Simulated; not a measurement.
## From PBE to G0W0: SnSeS (1T monolayer (Janus))

Wanted: the fundamental gap of SnSeS (1T monolayer (Janus)) with a many-body correction, and what it costs.

Calculated with an electronic-structure code; PBE, then G0W0 on it, plane waves, PAW.

## 1. The structure

The cell holds 3 atoms: 1 Sn, 1 S and 1 Se. Cell: a = 3.739 Å, b = 3.739 Å, c = 33.300 Å, α = 90.0°, β = 90.0°, γ = 120.0°. Vacuum lies along c.

The start is a generated structure, not a measured one. The Coulomb interaction is cut off across the vacuum.

## 2. Relaxation

Gaps follow bond lengths, so the structure is brought to rest first.

This step: DFT, PBE, plane waves, PAW; PAW set soft_1.

input.yaml

```yaml
crystal:
  lattice:
    - [3.73855967, 0.0, 0.0]
    - [-1.869279835, 3.2376876478, 0.0]
    - [0.0, 0.0, 33.3]
  atoms:
    - { symbol: Sn, position: [0.0, 0.0, 0.5] }
    - { symbol: S, position: [0.3333333333, 0.6666666667, 0.5456191881] }
    - { symbol: Se, position: [0.6666666667, 0.3333333333, 0.4543808119] }
  periodic: [true, true, false]
kpoints:
  mp_grid: { grid: [6, 6, 1] }
hamiltonian:
  xc: pbe
  pseudopotentials: { kind: paw, paw: { folder: soft_1 } }
scf:
  occupations: { method: fermi_dirac, width: 0.02 }
relax:
  f_tol: 0.01
  max_steps: 100
  cell: {}
```

On the command line:

```bash
> dft run input.yaml --threads 8 --pin off --max-ram 17510MiB --backend cpu --events-out ev --progress --plain --runs-dir out
```

Numbers of over 12 decimals in the logs are rounded to 6 here.

The program printed:

```text
Engine: dft, aarch64-unknown-linux-gnu
Pseudopotentials: kind: paw
Pseudopotential: Sn, paw, valence charge 14, recommended cutoff 420 eV (normal), soft_1/Sn.paw
Pseudopotential: S, paw, valence charge 6, recommended cutoff 420 eV (normal), soft_1/S.paw
Pseudopotential: Se, paw, valence charge 16, recommended cutoff 420 eV (normal), soft_1/Se.paw
Functional definition: PBE
  parameter kappa = 0.804
  parameter beta = 0.066725
  exchange = pbe_x(kappa = kappa, mu = beta*pi^2/3)
  correlation = pbe_c(beta = beta)
Crystal: 3 atoms, lattice volume = 403.073 Å³
Basis set: ecut = 420 eV, 7899 PW (Γ), exchange–correlation on 50×50×450 points (8 copies of the dense FFT grid, shifted against one another)
Bands: 22, of which v1, the nominal top of the filled ones, is band 18 counted from 1 (17 counted from 0)
Symmetry: 6 space group operations
Space group: P3m1 (ITA 156), of the structure as read, at distance tolerance 7.4e-5 Å
k-points: 7 of 36 (time reversal used)
Non-local potential: Sn, projectors of the file, l = 0: 2, l = 1: 2, l = 2: 2, l = 3: 1
Non-local potential: S, projectors of the file, l = 0: 2, l = 1: 2, l = 2: 1
Non-local potential: Se, projectors of the file, l = 0: 2, l = 1: 2, l = 2: 3, l = 3: 1
PAW form: soft (Blöchl's): semilocal exchange-correlation on the pseudo side does not see the compensation charge
PAW one-centre angular grid: Sn, 590 points (default); XC on 64 Gauss nodes
PAW one-centre angular grid: S, 110 points (default); XC on 64 Gauss nodes
PAW one-centre angular grid: Se, 590 points (default); XC on 64 Gauss nodes
Initial density: superposition of atomic densities (neutral atoms: chi_scale 0, normalization atom)
Initial wavefunctions: pseudopotential atomic-orbital guess
Functional: x = pbe(κ = 0.804, μ = 0.219515), c = pbe(β = 0.066725)
SCF iter   1: F=—  HF=-12396.833959 eV  |F-HF|=—  |Δ(HF+E_count)|=         —  Δρ=1.56e-2  dr2=1.81e0  ethr=3.10e-3  ⟨swp⟩=17.0  Hψ=1337  notcnv=0
preconditioner: auto → Resta (q_TF=auto, 1.824 Å⁻¹)  ε∞=1.4  [insulator: Δε(μ)=1.461 eV  Ē_g=15.474 eV  σ=0.020 eV  W_gap=1.00  n_scr=18 (ndim 8)  ℏωp=9.4 eV  f_vac=0.789  D(μ)=0.00/eV (n_scr^D=0)  ε∞_Penn≈1.4  vacuum switching on, ρ_ref=1.7e-2 e/Å³]
SCF iter   2: F=—  HF=-12396.660736 eV  |F-HF|=—  |Δ(HF+E_count)|=   1.73e-1  Δρ=1.00e-2  dr2=2.50e0  ethr=3.10e-3  ⟨swp⟩=5.0  Hψ=418  notcnv=0
SCF iter   3: F=—  HF=-12396.529591 eV  |F-HF|=—  |Δ(HF+E_count)|=   1.31e-1  Δρ=6.81e-3  dr2=1.24e0  ethr=3.10e-3  ⟨swp⟩=4.7  Hψ=394  notcnv=0
SCF iter   4: F=—  HF=-12396.415561 eV  |F-HF|=—  |Δ(HF+E_count)|=   1.14e-1  Δρ=3.79e-3  dr2=1.91e-1  ethr=3.10e-3  ⟨swp⟩=2.9  Hψ=215  notcnv=0
SCF iter   5: F=—  HF=-12396.392962 eV  |F-HF|=—  |Δ(HF+E_count)|=   2.26e-2  Δρ=1.34e-3  dr2=1.15e-2  ethr=5.30e-4  ⟨swp⟩=4.0  Hψ=267  notcnv=0
SCF iter   6: F=—  HF=-12396.392514 eV  |F-HF|=—  |Δ(HF+E_count)|=   4.48e-4  Δρ=2.25e-4  dr2=1.79e-4  ethr=3.21e-5  ⟨swp⟩=3.7  Hψ=298  notcnv=0
SCF iter   7: F=—  HF=-12396.392608 eV  |F-HF|=—  |Δ(HF+E_count)|=   9.40e-5  Δρ=5.39e-5  dr2=8.91e-6  ethr=4.98e-7  ⟨swp⟩=3.9  Hψ=363  notcnv=0
SCF iter   8: F=—  HF=-12396.392611 eV  |F-HF|=—  |Δ(HF+E_count)|=   3.40e-6  Δρ=1.50e-5  dr2=1.34e-6  ethr=2.47e-8  ⟨swp⟩=2.6  Hψ=297  notcnv=0
SCF iter   9: F=-12396.392612 eV  HF=-12396.392612 eV  |F-HF|=8.63e-8  |Δ(HF+E_count)|=   1.72e-7  Δρ=5.45e-6  dr2=8.80e-8  ethr=2.78e-10  ⟨swp⟩=6.3  Hψ=923  notcnv=0
SCF 1 converged in 9 iterations: F = -12396.392612 eV  dr2 = 8.80e-8
  greatest PAW one-centre occupation: 1.000 electrons in one spin orbital (limit 2), on the Se atom at site 2 (counted from 0), in its partial waves of l = 2
relax step   1: F+E_penalty+E_count = -12396.39261172 eV  Δ(F+E_penalty+E_count) = +0.000e0 eV  max|allowed force component| = 1.421e0 eV/Å  Δτ_max = 0.0000 Å  P = +1.885 N/m  Ω = 403.073 Å³  fix = [c, alpha, beta]  reactions: c +0.000 N/m  (9 SCF iters, dr2 threshold 1.00e-7 eV, accepted)
[...]
relax step   2: F+E_penalty+E_count = -12396.32712000 eV  Δ(F+E_penalty+E_count) = +6.549e-2 eV  max|allowed force component| = 1.833e0 eV/Å  Δτ_max = 0.1442 Å  P = -0.137 N/m  Ω = 410.568 Å³  energy of the carried Pulay correction = -1.010e-4 eV  fix = [c, alpha, beta]  (8 SCF iters, dr2 threshold 3.00e-7 eV, rejected (line search))
[...]
relax step   3: F+E_penalty+E_count = -12396.46809425 eV  Δ(F+E_penalty+E_count) = -7.548e-2 eV  max|allowed force component| = 2.313e-1 eV/Å  Δτ_max = 0.0616 Å  P = -0.035 N/m  Ω = 414.693 Å³  energy of the carried Pulay correction = -1.559e-4 eV  fix = [c, alpha, beta]  reactions: c -0.000 N/m  (13 SCF iters, accepted)
[...]
relax step   4: F+E_penalty+E_count = -12396.46976727 eV  Δ(F+E_penalty+E_count) = -1.673e-3 eV  max|allowed force component| = 3.198e-2 eV/Å  Δτ_max = 0.0114 Å  P = +0.039 N/m  Ω = 413.124 Å³  energy of the carried Pulay correction = -1.351e-4 eV  fix = [c, alpha, beta]  reactions: c +0.000 N/m  (7 SCF iters, dr2 threshold 3.00e-7 eV, accepted)
[...]
relax step   5: F+E_penalty+E_count = -12396.46986529 eV  Δ(F+E_penalty+E_count) = -9.802e-5 eV  max|allowed force component| = 1.379e-3 eV/Å  Δτ_max = 0.0036 Å  P = -0.003 N/m  Ω = 413.877 Å³  energy of the carried Pulay correction = -1.451e-4 eV  fix = [c, alpha, beta]  reactions: c -0.000 N/m  (5 SCF iters, dr2 threshold 6.39e-8 eV, accepted)
[...]
relax step   6: F+E_penalty+E_count = -12396.47000707 eV  Δ(F+E_penalty+E_count) = -1.418e-4 eV  max|allowed force component| = 1.503e-3 eV/Å  Δτ_max = 0.0000 Å  P = -0.003 N/m  Ω = 413.877 Å³  fix = [c, alpha, beta]  reactions: c -0.000 N/m  stress off target by 2.73e-3 N/m on what of the cell is left free  SCF on the basis re-selected at this cell (its energy is not comparable with the rows above)  (9 SCF iters)
basis re-selected at this cell: Δ(F+E_penalty+E_count) = -1.418e-4 eV, ΔP = -0.000 N/m vs the last step (what re-selecting the basis moved, of the pressure what is left beyond the Pulay correction that the steps carried, after the strain that the cell walked since its last selection, with what the two solves' SCF thresholds leave and, on support functions, any second-order correction that the steps lacked; it is no measure of the basis error at this ecutwfc). The dense FFT grid was sized anew with the basis: this SCF ran on 27×27×225 points, the steps before it on 25×25×225, so part of this shift can come from that change (see relax.cell in the input reference). [rest of the remark cut]
SCF converged after 9 iterations
Free energy (F): -12396.470007 eV
Harris-Foulkes:  -12396.470007 eV  (|F-HF|=3.78e-10)
Internal energy: -12396.470007 eV  (E = F + TS)
E sigma→0 (E₀):  -12396.470007 eV
Fermi energy:    -5.768530 eV
--- Per-component energies (eV) ---
  E_band       = -979.890231
  E_kinetic    = 382.991445
  E_local      = -69052.311503  (includes V_loc(G=0)·N_el)
  E_nonlocal   = -174.885635
  E_hartree    = 34320.090319
  E_xc         = -298.188271
  E_vxc        = -251.234944  (∫ρ·V_xc dr)
  E_paw        = -7110.305621  (= ΣΔE_a)
  E_vpaw       = -524.630178  (= ΣTr[D̂ρ^β])
  E_aug_tail   = -0.000086  (compensation charges beyond the density's cutoff)
  E_ewald      = 29536.139345
  E_smearing   = -0.000000  (= −TS)
  E_closure    = 0.000000  (closes the sum)
  Σ components = -12396.470007   (vs F -12396.470007, Δ=0.00e0)
--- Forces (eV/Å), atoms counted from 1 ---
  atom   1  Sn     0.00000000    -0.00000000     0.00098298
  atom   2  S      0.00000000     0.00000000    -0.00150321
  atom   3  Se     0.00000000    -0.00000000     0.00052011
  max |Σ_I F_I| component: 1.16e-7 eV/Å
--- 2D stress c σ (N/m, compression-positive) ---
       -0.002729       0.000000       0.000000
       -0.000000      -0.002729       0.000000
        0.000000       0.000000      -0.000000
  P = ½ c Tr σ = -0.0027 N/m
--- Relaxed structure (5 steps of the walk, 4 accepted, 1 SCFs on fresh bases) ---
  F+E_penalty+E_count = -12396.47000707 eV   max|allowed force component| = 1.503e-3 eV/Å   (the final SCF, on the basis selected at the relaxed cell)
  cell:  # Å, volume = 413.8768 Å³
    - [3.788332, 0.0, 0]
    - [-1.894166, 3.280792, 0]
    - [0, 0, 33.3]
  atoms:
    - { symbol: Sn, position: [1.0333230031483507e-18, 0, 0.501567] }
    - { symbol: S, position: [0.333333, 0.666667, 0.545304] }
    - { symbol: Se, position: [0.666667, 0.333333, 0.453128] }
```

Run time: 6.9 s. Hardware: 8 threads of Arm Neoverse V1, shared host; peak memory 0.77 GiB.

Step by step:

| step | energy less that of the first step (eV) | largest force component (eV/Å) | volume (Å³) |
| --- | --- | --- | --- |
| 1 | 0.0000 | 1.4209 | 403.07 |
| 2 | 0.0655 | 1.8328 | 410.57 |
| 3 | -0.0755 | 0.2313 | 414.69 |
| 4 | -0.0772 | 0.0320 | 413.12 |
| 5 | -0.0773 | 0.0014 | 413.88 |
| 6* | -0.0774 | 0.0015 | 413.88 |

Relaxation steps marked * repeat the geometry before them on a plane-wave basis chosen anew for their cell, so energy and pressure can jump there. Relaxation step 2 was tried and not accepted.

Forces are held to the 6 operations that the run works with; a distortion that breaks them can't arise in this run.

| cell as run | before | after | change |
| --- | --- | --- | --- |
| a (Å) | 3.739 | 3.788 | +1.3 % |
| b (Å) | 3.739 | 3.788 | +1.3 % |

The atoms that moved most (Å, along periodic axes as changes of fractional coordinates times the final cell, across vacuum about the mean position):

| atom | dx | dy | dz | length |
| --- | --- | --- | --- | --- |
| Sn1 | 0.000 | 0.000 | 0.052 | 0.052 |
| Se3 | 0.000 | 0.000 | -0.042 | 0.042 |
| S2 | 0.000 | 0.000 | -0.010 | 0.010 |

Final coordinates:

```
Sn S Se
1.0
     3.78833    0.00000    0.00000
    -1.89417    3.28079    0.00000
     0.00000    0.00000   33.30000
Sn S Se
1 1 1
Direct
  0.00000 0.00000 0.50157
  0.33333 0.66667 0.54530
  0.66667 0.33333 0.45313
```

## 3. Bands along the symmetry lines

Levels along a band path, at the cheap level, show where the edges lie and whether the meshes to come will hold them.

The cell differs from the one that the last finished run ended in (c 33.300 → 29.300 Å).

input.yaml

```yaml
crystal:
  lattice:
    - [3.7883324457, 0.0, 0.0]
    - [-1.8941662229, 3.280792136, 0.0]
    - [0.0, 0.0, 29.3]
  atoms:
    - { symbol: Sn, position: [0.0, 0.0, 0.5026720531] }
    - { symbol: S, position: [0.3333333333, 0.6666666667, 0.5523797942] }
    - { symbol: Se, position: [0.6666666667, 0.3333333333, 0.4476202058] }
  periodic: [true, true, false]
kpoints:
  mp_grid: { grid: [6, 6, 1] }
  band_path:
    path:
      - [0, 0, 0]
      - [0.5, 0, 0]
      - [0.3333333333333, 0.3333333333333, 0]
      - [0, 0, 0]
    npoints: 10
hamiltonian:
  xc: pbe
  pseudopotentials: { kind: paw, paw: { folder: soft_1 } }
scf:
  occupations: { method: fermi_dirac, width: 0.02 }
  n_extra_bands: 5
output:
  eigenvalues: true
  forces: true
  stress: true
  write_density: true
  write_potential: true
  elf: true
  volumetric_format: npy
```

The program printed:

```text
[...]
Crystal: 3 atoms, lattice volume = 364.162 Å³
Basis set: ecut = 420 eV, 7093 PW (Γ), exchange–correlation on 54×54×400 points (8 copies of the dense FFT grid, shifted against one another)
Bands: 23, of which v1, the nominal top of the filled ones, is band 18 counted from 1 (17 counted from 0)
Symmetry: 6 space group operations
[...]
k-points: 7 of 36 (time reversal used)
[...]
SCF iter   1: F=—  HF=-12396.885774 eV  |F-HF|=—  |Δ(HF+E_count)|=         —  Δρ=1.61e-2  dr2=1.56e0  ethr=3.10e-3  ⟨swp⟩=16.3  Hψ=1443  notcnv=0
[...]
SCF iter  10: F=-12396.470002 eV  HF=-12396.470002 eV  |F-HF|=4.28e-8  |Δ(HF+E_count)|=   9.60e-8  Δρ=2.73e-6  dr2=5.19e-8  ethr=2.78e-10  ⟨swp⟩=25.4  Hψ=1755  notcnv=0
SCF 1 converged in 10 iterations: F = -12396.470002 eV  dr2 = 5.19e-8
[...]
NSCF: frozen V_eff on 31 k-points
SCF converged after 10 iterations
Free energy (F): -12396.470002 eV
[...]
Internal energy: -12396.470002 eV  (E = F + TS)
E sigma→0 (E₀):  -12396.470002 eV
Fermi energy:    -5.768610 eV
[...]
--- Forces (eV/Å), atoms counted from 1 ---
  atom   1  Sn    -0.00000000    -0.00000000     0.00096468
  atom   2  S      0.00000000     0.00000000    -0.00148118
  atom   3  Se     0.00000000    -0.00000000     0.00052967
  max |Σ_I F_I| component: 1.32e-5 eV/Å
--- 2D stress c σ (N/m, compression-positive) ---
       -0.002781       0.000000       0.000000
        0.000000      -0.002781       0.000000
        0.000000       0.000000       0.000000
  P = ½ c Tr σ = -0.0028 N/m
--- Band table (eV; the first three rows and the last of 7) ---
  k-point 0: bands = [... 14 lower, -7.1457, -7.1457, -6.2524, -6.2524, -4.5988, -2.9804, -1.4559, -1.4559, ... 1 higher]
  k-point 1: bands = [... 14 lower, -7.6411, -7.4674, -7.1672, -6.3102, -3.9810, -2.2162, -1.1833 (-1.1833°), -0.9099, ... 1 higher]
  k-point 2: bands = [... 14 lower, -8.4407, -8.3477, -6.9789, -6.5292, -4.7787, -1.9089, -0.5746 (-0.5746°), -0.3195, ... 1 higher]
  k-point 6: bands = [... 14 lower, -9.7748, -9.4854, -7.1600, -7.0216, -4.2243, -0.7617, -0.6465, 0.4700, ... 1 higher]
  ° read free of the cell's end (the report's vacuum.weakly_bound_levels)
```

Wall time 3 s (8 threads); peak memory 0.79 GiB; 21 s of CPU time.

In the SCF lines HF is the Harris–Foulkes energy and dr2 the Hartree energy of the density residual, in eV; the loop may stop once dr2 is under the threshold and the program's other checks hold. Hψ counts applications of the Hamiltonian.

This step gave:

```yaml
filled_bands: 18
gap: 0.9725 eV
valence_top_at: Γ
conduction_bottom_at: M
least_direct_gap: 1.365 eV
cell_height: 29.30 Å
thickness_between_outer_atoms: 3.069 Å
ionisation_potential_top_face: 6.422 eV
electron_affinity_top_face: 5.449 eV
```

The gap is indirect, with the least direct gap 0.39 eV higher.

Electronic bands along the path, in eV, zero at the top of the highest nominally filled band:

| point | band 15 | band 16 | band 17 | band 18 | band 19 | band 20 | band 21 | band 22 |
| --- | --- | --- | --- | --- | --- | --- | --- | --- |
| Γ | -0.89 | -0.89 | 0.00 | 0.00 | 1.65 | 3.27 | 4.80 | 4.80 |
| halfway | -1.86 | -1.77 | -0.81 | -0.16 | 1.97 | 4.26 | 5.65 | 5.72 |
| M | -2.38 | -2.22 | -0.71 | -0.39 | 0.97 | 4.26 | 5.72 | 5.93 |
| halfway | -3.15 | -2.48 | -0.89 | -0.67 | 1.71 | 5.26 | 5.55 | 5.98 |
| K | -3.52 | -3.23 | -0.91 | -0.77 | 2.03 | 5.49 | 5.61 | 6.72 |
| halfway | -2.81 | -1.50 | -0.95 | -0.49 | 2.26 | 4.91 | 5.22 | 5.81 |
| Γ | -0.89 | -0.89 | 0.00 | 0.00 | 1.65 | 3.27 | 4.80 | 4.80 |

Valence density in the ca plane at fractional y = 0.000, with atoms of Sn within 0.2 Å of it. It is the smooth field of the valence electrons, not physical close to the nuclei.

Ten steps, logarithmic in the rise over the least value, from '0' (0 e/Å³) to '9' (11 e/Å³), each cell a mean:
```
00000000000000000000124799742100000000000000
00000000000000000001123566532100000000000000
00000000000000000011222333222110000000000000
00000000000000000112222222222211000000000000
00000000000000000122332111223221000000000000
00000000000000000112322211222221000000000000
00000000000000000012222222222211000000000000
00000000000000000001122455322110000000000000
00000000000000000000123688632100000000000000
00000000000000000000124899842100000000000000
```
Columns run along c (16.0 Å, from fractional 0.20 to 0.75 of the cell), rows up along a (3.8 Å). Atoms in or near the plane, at fractional coordinates: Sn at (0.50, 0.00).

ELF in the ca plane at fractional y = 0.000, with atoms of Sn within 0.2 Å of it. It is the smooth field of the valence electrons, not physical close to the nuclei.

Values, 6 rows by 16 columns, each cell a mean:
```
0.00 0.00 0.00 0.00 0.00 0.01 0.04 0.18 0.17 0.13 0.18 0.03 0.00 0.00 0.00 0.00
0.00 0.00 0.00 0.00 0.00 0.06 0.33 0.50 0.32 0.28 0.46 0.28 0.04 0.00 0.00 0.00
0.00 0.00 0.00 0.00 0.01 0.18 0.63 0.70 0.36 0.31 0.69 0.59 0.14 0.01 0.00 0.00
0.00 0.00 0.00 0.00 0.01 0.15 0.57 0.67 0.37 0.31 0.66 0.53 0.12 0.00 0.00 0.00
0.00 0.00 0.00 0.00 0.00 0.03 0.20 0.38 0.28 0.24 0.34 0.16 0.02 0.00 0.00 0.00
0.00 0.00 0.00 0.00 0.00 0.00 0.02 0.15 0.13 0.09 0.16 0.02 0.00 0.00 0.00 0.00
```
Columns run along c (16.0 Å, from fractional 0.20 to 0.75 of the cell), rows up along a (3.8 Å). Atoms in or near the plane, at fractional coordinates: Sn at (0.50, 0.00).

(Continued in part 2 of 2.)

[Paths, hosts, dates, memory and timing lines, banners, echoed tables and standing remarks are left out of the program output.]

[Logs are printed without paths, hosts, clocks, repeated set-up lines and the standing remarks that a program may print on its own settings, such as how far it seeks lower states.]

[Runs of the session that timed out or met a known fault of the program may be left out.]

[Cells called generated may have been cut or substituted from an entry of the Crystallography Open Database or the Materials Project.]

[Hosts, paths, dates, database ids (printed as entryN), source tags and the programs' standing remarks are cut or masked in the printed files.]
